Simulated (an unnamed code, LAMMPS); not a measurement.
# Amorphous Hg30S21Se9 (60 atoms) in motion, part 2 of 2

How do the atoms of amorphous Hg30S21Se9 (60 atoms) move, and what local order do they keep?

unnamed code; Kohn-Sham DFT, LDA, PAW (set soft_2), plane waves.

The cell: 30 Hg, 21 S and 9 Se. The quench rate of 3 K/ps far exceeds what a furnace or splat quench reaches. The starting topology of bonds comes from the classical model. Only the Γ point is sampled, in a cell whose shortest periodic width is 12 Å. No spin–orbit coupling is included.

So far. Step 3 (Dynamics started at 400 K): Mean square displacement from the first frame to the last: Hg 0.049 Å², S 0.22 Å², Se 0.12 Å².

**3. Dynamics started at 400 K (continued)**

The mean square displacement by time lag:

```csv
time lag (fs),Hg (Å²),S (Å²),Se (Å²)
2.0,2.2e-5,2.8e-4,5.8e-5
4.0,8.8e-5,0.00113,2.3e-4
6.0,2.0e-4,0.00254,5.2e-4
8.0,3.5e-4,0.00450,9.3e-4
10.0,5.4e-4,0.00698,0.00145
12.0,7.8e-4,0.00996,0.00208
14.0,0.00106,0.0134,0.00282
16.0,0.00138,0.0173,0.00367
18.0,0.00174,0.0216,0.00462
20.0,0.00214,0.0263,0.00569
22.0,0.00258,0.0313,0.00685
24.0,0.00306,0.0367,0.00812
28.0,0.00413,0.0482,0.0109
30.0,0.00472,0.0542,0.0125
32.0,0.00534,0.0605,0.0141
34.0,0.00600,0.0668,0.0159
36.0,0.00670,0.0732,0.0177
38.0,0.00743,0.0797,0.0196
40.0,0.00819,0.0861,0.0216
42.0,0.00899,0.0925,0.0236
44.0,0.00982,0.0988,0.0258
46.0,0.0107,0.105,0.0280
48.0,0.0116,0.111,0.0302
50.0,0.0125,0.117,0.0326
54.0,0.0144,0.129,0.0375
```

Over the second half of 108 fs the temperature averages 727 K, rising from about 650 to 784 K (means over the first and last quarter of that half). The conserved energy stays within 0.46 meV/atom, peak to peak. From first frame to last S has the largest mean square displacement, 0.22 Å² at the end; the farthest move is 0.80 Å. The mean temperature of 727 K lies well off the 400 K of the input: without a thermostat, the energy that the start releases heats the cell. The run spans 0.11 ps, too short for its means to be equilibrium values.

**4. Local order late in the run**

The g(r) is a mean over the second half; what follows it is taken at the last frame.

Density 7.30 g/cm³, 28.05 Å³ an atom.

Mean of 15 frames. Pair distribution functions g(r), in bins of 0.2 Å:

```csv
r (Å),total,Hg-Hg,Hg-S,Hg-Se,S-S,S-Se,Se-Se
1.70,0.02,0.00,0.00,0.00,0.20,0.00,0.00
1.90,0.08,0.00,0.00,0.00,0.62,0.00,0.00
2.10,0.06,0.00,0.09,0.00,0.23,0.00,0.00
2.30,0.78,0.00,2.10,0.00,0.31,0.00,0.00
2.50,2.37,0.00,4.62,4.83,0.26,0.00,0.00
2.70,1.54,0.00,2.72,3.74,0.19,0.00,0.00
2.90,0.67,0.22,1.05,1.55,0.08,0.00,0.25
3.10,0.53,0.46,0.47,1.14,0.33,0.00,1.49
3.30,0.46,0.93,0.12,0.28,0.97,0.00,1.01
3.50,0.71,1.33,0.30,0.41,1.28,0.00,2.15
3.70,0.74,1.05,0.50,0.44,1.17,0.39,2.25
3.90,1.10,1.50,0.53,0.82,2.09,1.29,1.09
4.10,1.57,2.29,0.72,1.08,2.07,2.67,2.24
4.30,1.72,2.37,1.06,0.70,2.33,2.44,4.91
4.50,1.22,1.42,1.14,0.61,1.48,1.69,0.84
4.70,1.04,0.90,1.21,1.02,0.86,1.17,0.76
4.90,0.94,0.62,1.15,1.17,0.80,1.01,0.00
5.10,0.84,0.80,1.07,0.76,0.64,0.65,0.21
5.30,0.88,0.75,0.91,1.37,0.83,0.52,0.40
5.50,0.76,0.42,0.92,1.30,0.60,0.52,0.33
5.70,0.84,0.61,1.06,0.87,0.85,0.68,0.74
```

Bonds by pair of elements; cutoffs follow the first minimum of g(r), held within bounds set by covalent radii, and pairs that aren't listed don't count as bonded:

```csv
pair A-B,cutoff (Å),bonds,mean length (Å),spread (Å),shortest (Å),B about A,A about B
Hg-S,3.15,67,2.59,0.19,2.29,2.23,3.19
Hg-Se,2.98,28,2.63,0.139,2.42,0.933,3.11
S-S,2.37,2,2.06,0.147,1.92,0.19,0.19
```

The cutoff for Hg-Se falls short of the minimum of g(r), so counts run low and odd coordinations can be artefacts.

How many atoms have how many bonded neighbours:

```csv
element,mean,2,3,4
Hg,3.17,3,19,8
S,3.38,3,7,11
Se,3.11,1,6,2
```

Bond angles (no mean is given where the spread exceeds 20°):

```csv
angle,count,mean (°),spread (°)
Hg-S-Hg,81,108,18.7
S-Hg-S,53,109,16.5
S-Hg-Se,47,113,15.7
Hg-Se-Hg,31,105,10.8
Hg-S-S,9,99.9,7.7
```

Bond length by coordination (bonds to H left out):

```csv
element,coordination,atoms,mean bond length (Å)
Hg,2,3,2.56
Hg,3,19,2.59
Hg,4,8,2.64
S,2,3,2.39
S,3,7,2.55
S,4,11,2.59
Se,2,1,2.45
Se,3,6,2.62
Se,4,2,2.70
```

Rings of the network by King's shortest-path rule, up to 12 atoms, one path for each pair of neighbours; H, halogens, alkali and alkaline-earth atoms are left out, and the last column divides by all other atoms, bonded or not:

```csv
ring size (atoms),rings,per network atom
4,2,0.033
5,3,0.05
6,16,0.267
7,3,0.05
8,23,0.383
9,6,0.1
10,21,0.35
12,1,0.017
```

Rings of 8 atoms are the most common (31 % of those counted); sizes run from 4 to 12, where the search stops.

**5. Single point at the last frame**

The last frame is solved again with fuller output, to read the electronic structure of a thermally displaced geometry.

File input.yaml:

```yaml
crystal:
  lattice:
    - [11.8949, 0.0, 0.0]
    - [0.0, 11.8949, 0.0]
    - [0.0, 0.0, 11.8949]
  atoms:
    - { symbol: Hg, position: [0.5687, 0.70072, 0.56406] }
    - { symbol: Hg, position: [0.75798, 0.45736, 0.41958] }
    - { symbol: Hg, position: [0.08674, 0.42841, 0.55674] }
    - { symbol: Hg, position: [0.9343, 0.7213, 0.39642] }
    - { symbol: Hg, position: [0.98956, 0.69493, 0.90062] }
    - { symbol: Hg, position: [0.34041, 0.27197, 0.74918] }
    - { symbol: Hg, position: [0.30308, 0.62692, 0.77016] }
    - { symbol: Hg, position: [0.11681, 0.37472, 0.97849] }
    - { symbol: Hg, position: [0.78059, 0.93282, 0.32378] }
    - { symbol: Hg, position: [0.64514, 0.19809, 0.91002] }
    - { symbol: Hg, position: [0.7887, 0.83522, 0.69141] }
    - { symbol: Hg, position: [0.22683, 0.59899, 0.20478] }
    - { symbol: Hg, position: [0.66335, 0.35082, 0.65186] }
    - { symbol: Hg, position: [0.40614, 0.46899, 0.50212] }
    - { symbol: Hg, position: [0.35462, 0.08394, 0.03387] }
    - { symbol: Hg, position: [0.98695, 0.30505, 0.73518] }
    - { symbol: Hg, position: [0.83362, 0.90601, 0.95428] }
    - { symbol: Hg, position: [0.2659, 0.7919, 0.51926] }
    - { symbol: Hg, position: [0.9529, 0.23583, 0.22306] }
    - { symbol: Hg, position: [0.1778, 0.06759, 0.55608] }
    - { symbol: Hg, position: [0.11284, 0.92587, 0.18029] }
    - { symbol: Hg, position: [0.47467, 0.46695, 0.02561] }
    - { symbol: Hg, position: [0.24383, 0.2105, 0.27649] }
    - { symbol: Hg, position: [0.91492, 0.11521, 0.50537] }
    - { symbol: Hg, position: [0.69551, 0.15856, 0.14741] }
    - { symbol: Hg, position: [0.51624, 0.76831, 0.92207] }
    - { symbol: Hg, position: [0.49855, 0.95648, 0.73831] }
    - { symbol: Hg, position: [0.8051, 0.49333, 0.06181] }
    - { symbol: Hg, position: [0.58517, 0.73851, 0.22615] }
    - { symbol: Hg, position: [0.10481, 0.02014, 0.89804] }
    - { symbol: S, position: [0.45209, 0.88447, 0.54196] }
    - { symbol: S, position: [0.09188, 0.8496, 0.63667] }
    - { symbol: S, position: [0.03018, 0.2747, 0.43354] }
    - { symbol: S, position: [0.86523, 0.91215, 0.51996] }
    - { symbol: S, position: [0.47277, 0.16956, 0.1661] }
    - { symbol: S, position: [0.25441, 0.91577, 0.0496] }
    - { symbol: S, position: [0.45236, 0.39645, 0.22008] }
    - { symbol: S, position: [0.78022, 0.35773, 0.2459] }
    - { symbol: S, position: [0.16383, 0.15771, 0.74577] }
    - { symbol: S, position: [0.57616, 0.9308, 0.29982] }
    - { symbol: S, position: [0.41982, 0.6508, 0.08771] }
    - { symbol: S, position: [0.30774, 0.42952, 0.28293] }
    - { symbol: S, position: [0.34558, 0.1168, 0.43605] }
    - { symbol: S, position: [0.48128, 0.30284, 0.58689] }
    - { symbol: S, position: [0.70213, 0.98012, 0.81779] }
    - { symbol: S, position: [0.29797, 0.42597, 0.89264] }
    - { symbol: S, position: [0.24301, 0.57222, 0.55905] }
    - { symbol: S, position: [0.8018, 0.22438, 0.69625] }
    - { symbol: S, position: [0.17418, 0.84344, 0.8031] }
    - { symbol: S, position: [0.45322, 0.12709, 0.85354] }
    - { symbol: S, position: [0.58447, 0.58529, 0.41004] }
    - { symbol: Se, position: [0.52756, 0.60797, 0.7646] }
    - { symbol: Se, position: [0.83547, 0.6524, 0.76769] }
    - { symbol: Se, position: [0.90995, 0.00624, 0.17016] }
    - { symbol: Se, position: [0.13176, 0.75937, 0.32187] }
    - { symbol: Se, position: [0.66542, 0.40616, 0.92474] }
    - { symbol: Se, position: [0.71326, 0.73746, 0.05597] }
    - { symbol: Se, position: [0.01626, 0.54864, 0.06411] }
    - { symbol: Se, position: [0.12221, 0.20265, 0.106] }
    - { symbol: Se, position: [0.89354, 0.57052, 0.53892] }
kpoints:
  mp_grid: { grid: [1, 1, 1] }
hamiltonian:
  xc: lda
scf:
  occupations: { method: fermi_dirac, width: 0.025 }
output:
  forces: true
  stress: true
  populations: true
  dos:
    method: { smearing: { sigma: 0.15 } }
    de: 0.1
    projected: { site_lists: { Hg: [Hg], S: [S], Se: [Se] } }
  eigenvalues: true
  write_density: true
  write_potential: true
  volumetric_format: npy
  elf: true
```

Started as:

```bash
dft run input.yaml --threads 4 --pin off --max-ram 8192MiB --backend cpu --events-out ev --progress --plain --runs-dir out
```

Log:

```text
[...]
Crystal: 60 atoms, lattice volume = 1682.993 Å³
Basis set: ecut = 420 eV, 32987 PW (Γ)
Bands: 522, of which v1, the nominal top of the filled ones, is band 435 counted from 1 (434 counted from 0)
Symmetry: 1 space group operations
[...]
k-points: 1
[...]
SCF iter   1: F=—  HF=-472373.558639 eV  |F-HF|=—  |Δ(HF+E_count)|=         —  Δρ=7.23e-3  dr2=1.91e0  ethr=1.77e-3  ⟨swp⟩=6.0  Hψ=2030  notcnv=0  defer=15
[...]
SCF iter  16: F=-472373.229157 eV  HF=-472373.229157 eV  |F-HF|=5.17e-8  |Δ(HF+E_count)|=   3.68e-8  Δρ=1.10e-6  dr2=5.92e-8  ethr=1.15e-11  ⟨swp⟩=13.0  Hψ=3966  notcnv=0
SCF 1 converged in 16 iterations: F = -472373.229157 eV  dr2 = 5.92e-8
[...]
SCF converged after 16 iterations
Free energy (F): -472373.229157 eV
[...]
Internal energy: -472373.178059 eV  (E = F + TS)
E sigma→0 (E₀):  -472373.203608 eV
Entropy (-TS):   -0.051098 eV (-0.852 meV/atom)
Fermi energy:    7.554501 eV
[...]
--- Forces (eV/Å), atoms counted from 1 ---
  atom   1  Hg    -0.65087139     0.78506257     1.18880886
  atom   2  Hg     0.08919487     0.24363597    -0.02242512
  atom   3  Hg    -0.18288753     0.64039618     0.62324770
  atom   4  Hg     0.11388940    -0.01993275     0.27378295
  atom   5  Hg     0.41877459     0.37180649     0.26383492
  atom   6  Hg     0.20321281     0.60938994    -0.10848038
  atom   7  Hg     0.06525194    -0.26534656     0.02146739
  atom   8  Hg     0.18467590     0.43902509    -0.24064492
  atom   9  Hg    -0.85321946    -0.09952669    -0.05442950
  atom  10  Hg     0.11561482    -0.83415251     0.05907526
  atom  11  Hg    -0.11931841     0.60831911    -0.01136672
  atom  12  Hg     0.04201455     0.77575791    -0.45463317
  atom  13  Hg    -0.46744262     0.40962950    -0.05890934
  atom  14  Hg     0.33914913     0.15166905    -0.22910609
[...]
atom  59  Se     0.02157720    -0.34696923    -0.94964851
  atom  60  Se    -0.00240964    -0.06217987     0.35969355
  max |Σ_I F_I| component: 6.33e-5 eV/Å
--- Stress (GPa, compression-positive) ---
       -1.645786      -0.480101      -0.153094
       -0.480101      -1.314254       0.274436
       -0.153094       0.274436      -1.072717
  P = ⅓ Tr σ = -1.3443 GPa (-13.443 kbar)
--- Band table (eV) ---
[...]
--- Löwdin populations: 60 sites ---
  site symbol       q [e]
     0     Hg     19.0167
     1     Hg     19.0124
     2     Hg     19.1129
[...]
59     Se     16.6364
  spilling = 0.008016 (of n_electrons = 870.000000)
```

Run time: 21 s. Hardware: 4 threads of Intel Xeon 6975P-C (Granite Rapids), shared host; peak memory 2.4 GiB; 77 s of CPU time.

Read from the output:

* free energy: -472373.2292 eV
* free energy per atom: -7872.8872 eV/atom
* SCF cycles: 16
* pressure: -1.344 GPa
* r.m.s. force component: 0.5639 eV/Å
* longest force: 2.394 eV/Å
* Fermi energy: 7.555 eV
* levels partly filled by over 2 per cent: 2
* spilling of the projection: 0.008016

Length of the force by element:

```csv
element,coordination,atoms,mean length of the force (eV/Å),spread,least,most
Hg,all,30,0.707,0.370,0.241,1.66
S,all,21,1.16,0.529,0.388,2.39
Se,all,9,0.621,0.284,0.151,1.01
```

States in the cell by windows of 1 eV, zero at the Fermi level; the larger projections on atomic orbitals stand beside the total:

```csv
from (eV),to (eV),total,Hg d,S p,Hg s,Se p,S s
-18,-17,0.0,0.0,0.0,0.0,0.0,0.0
-17,-16,2.0,0.0,0.3,0.1,0.0,1.6
-16,-15,0.0,0.0,0.0,0.0,0.0,0.0
-15,-14,3.3,0.1,0.1,0.2,0.0,1.7
-14,-13,25.8,1.7,0.1,2.4,0.1,11.5
-13,-12,21.9,1.6,0.2,1.2,0.1,14.1
-12,-11,7.0,0.5,0.5,0.3,0.0,5.6
-11,-9,0.0,0.0,0.0,0.0,0.0,0.0
-9,-8,5.5,4.0,1.1,0.2,0.1,0.0
-8,-7,118.8,101.2,9.5,2.9,4.0,0.5
-7,-6,171.1,160.2,4.3,2.5,1.7,1.5
-6,-5,26.7,11.2,5.7,6.6,1.9,0.8
-5,-4,30.8,5.9,8.9,9.4,4.4,1.4
-4,-3,23.7,2.6,11.1,3.8,4.6,0.7
-3,-2,37.5,3.4,20.6,1.6,9.7,0.3
-2,-1,45.1,4.1,26.1,1.5,11.0,0.3
-1,0,20.5,1.3,11.1,1.8,4.8,0.2
0,1,17.6,0.5,5.5,5.5,3.2,0.3
1,2,24.2,0.5,6.8,8.7,3.2,0.5
2,3,20.2,0.3,5.8,6.1,1.9,0.4
3,4,24.9,0.1,2.2,2.0,0.9,0.1
4,5,30.5,0.1,1.5,1.1,0.6,0.1
```

The stored curve holds about 540 of the 870 electrons; the rest, give or take the few that broadening carries across the Fermi level, lie in deeper levels below its range.

The levels nearest the highest filled one (over half full), pooled over k-points and spins:

```csv
level less the highest filled one (eV),occupation
-0.678,2
-0.598,2
-0.524,2
-0.212,2
-0.173,2
0,1.59
0.0686,0.404
0.196,0.003
0.347,0
0.457,0
0.607,0
0.703,0
```

Valence density in the ab plane at fractional z = 0.050, with atoms of Hg and S and Se within 0.2 Å of it. It is the smooth field of the valence electrons, not physical close to the nuclei.

Ten steps, logarithmic in the rise over the least value, from '0' (0 e/Å³) to '9' (24 e/Å³), each cell a mean:
```
000001233332100000000000000111100
000011332332100000000000001111100
000001233331000000000000011111000
000000123221000000000011111110000
000000001000000000001134321100000
000000000000001100001369852100000
000000000001122211001379952100000
000000000001333321001235431000000
221000000002333321000011111000011
653100000001233221000000111111124
995210000000122332100001245542236
774210000000125664210001478863225
222110000000146886310001478863112
112221100000135775210001245531000
012343100000012332100000111110000
012332100000000000000000000000000
011222100000000000000000000000000
011222100000000000000000000000000
012343210000000000000111100000000
012343210012211110000111100000000
001222101246642110000111100000000
000110001468864100000011000000000
000000001367763100000000000000000
000000112234431000000000000001100
```
Columns run along a (11.9 Å), rows up along b (11.9 Å). Atoms in or near the plane, at fractional coordinates: Hg at (0.35, 0.08), Hg at (0.81, 0.49), S at (0.25, 0.92), Se at (0.71, 0.74), Se at (0.02, 0.55).

ELF in the ab plane at fractional z = 0.050, with atoms of Hg and S and Se within 0.2 Å of it. It is the smooth field of the valence electrons, not physical close to the nuclei.

Values, 13 rows by 16 columns, each cell a mean:
```
0.07 0.12 0.39 0.65 0.55 0.59 0.20 0.06 0.01 0.01 0.01 0.05 0.18 0.21 0.24 0.18
0.04 0.11 0.39 0.70 0.66 0.78 0.19 0.04 0.06 0.07 0.22 0.30 0.25 0.26 0.23 0.09
0.03 0.02 0.11 0.43 0.51 0.23 0.14 0.15 0.14 0.25 0.67 0.69 0.66 0.32 0.14 0.06
0.15 0.08 0.02 0.02 0.08 0.49 0.78 0.63 0.20 0.26 0.67 0.40 0.73 0.42 0.05 0.11
0.63 0.48 0.11 0.06 0.20 0.75 0.77 0.77 0.40 0.10 0.48 0.69 0.54 0.19 0.13 0.46
0.46 0.71 0.28 0.06 0.09 0.35 0.56 0.48 0.28 0.10 0.08 0.21 0.34 0.34 0.36 0.68
0.65 0.58 0.22 0.06 0.04 0.12 0.34 0.52 0.46 0.24 0.15 0.30 0.55 0.55 0.33 0.65
0.33 0.32 0.34 0.19 0.07 0.11 0.29 0.46 0.38 0.24 0.35 0.28 0.34 0.39 0.22 0.23
0.22 0.32 0.32 0.20 0.05 0.03 0.09 0.16 0.13 0.12 0.19 0.14 0.09 0.09 0.04 0.05
0.31 0.59 0.64 0.41 0.06 0.05 0.10 0.17 0.10 0.06 0.11 0.13 0.09 0.03 0.03 0.06
0.47 0.78 0.80 0.51 0.15 0.28 0.28 0.40 0.26 0.11 0.22 0.28 0.27 0.10 0.03 0.07
0.18 0.50 0.49 0.18 0.33 0.55 0.47 0.27 0.14 0.11 0.26 0.30 0.22 0.10 0.14 0.07
0.05 0.07 0.11 0.31 0.39 0.43 0.42 0.24 0.04 0.03 0.11 0.11 0.07 0.17 0.40 0.24
```
Columns run along a (11.9 Å), rows up along b (11.9 Å). Atoms in or near the plane, at fractional coordinates: Hg at (0.35, 0.08), Hg at (0.81, 0.49), S at (0.25, 0.92), Se at (0.71, 0.74), Se at (0.02, 0.55).

Within 0.4 eV of the Fermi level the largest share is S p (46 % of the projected weight).

The surroundings of S37, which bears the longest force, nearest first, numbered as they follow in the input and with coordinates relative to it.

```csv
atom,x,y,z,distance (Å),bonds,Fx,Fy,Fz (eV/Å)
S37,0.00,0.00,0.00,0.00,2,1.93,-1.34,-0.45
S42,-1.72,0.39,0.75,1.92,4,-1.43,-0.05,1.21
Hg22,0.27,0.84,-2.31,2.47,4,0.34,-0.40,-1.00
S35,0.24,-2.70,-0.64,2.78,3,0.50,1.04,1.01
Hg23,-2.48,-2.21,0.67,3.39,4,0.82,-0.74,1.24
S41,-0.39,3.03,-1.57,3.43,4,-0.38,1.18,0.49
Hg14,-0.55,0.86,3.35,3.51,4,0.34,0.15,-0.23
S51,1.57,2.25,2.26,3.55,4,-0.19,-0.67,-1.39
Hg12,-2.68,2.41,-0.18,3.61,3,0.04,0.78,-0.45
S38,3.90,-0.46,0.31,3.94,4,-0.01,-0.55,-0.57
```

The column of bonds counts only the pairs Hg-S within 3.15 Å, Hg-Se within 2.98 Å, S-S within 2.37 Å; other neighbours, such as metal atoms beside each other in a compound, aren't counted, and periodic images can show an atom twice.

**6. What came out**

```
mean temperature, second half                                : 726.5 K
temperature swing, second half                               : 61.11 K
slope of the conserved energy against time, by least squares : -1.031 meV/atom/ps
free energy per atom                                         : -7872.8872 eV/atom
pressure                                                     : -1.344 GPa
r.m.s. force component                                       : 0.5639 eV/Å
wall time of the 2 DFT runs                                  : 6.6 min
```

In words: Over the second half of 108 fs the temperature averages 727 K, rising from about 650 to 784 K (means over the first and last quarter of that half). The conserved energy stays within 0.46 meV/atom, peak to peak. The mean temperature of 727 K lies well off the 400 K of the input: without a thermostat, the energy that the start releases heats the cell. The run spans 0.11 ps, too short for its means to be equilibrium values. Counting bands leaves a spacing of only 0.069 eV (at Γ alone), which the smearing bridges: 2 levels are partly filled by over 2 %, so a gap, if any, is small at this level.

What to keep in mind: The pressure of a single frame lacks the kinetic term, about 0.36 GPa here.

[Logs are printed without paths, hosts, clocks, repeated set-up lines and the standing remarks that a program may print on its own settings, such as how far it seeks lower states.]

[Hosts, paths, dates, database ids (printed as entryN), source tags and the programs' standing remarks are cut or masked in the printed files.]
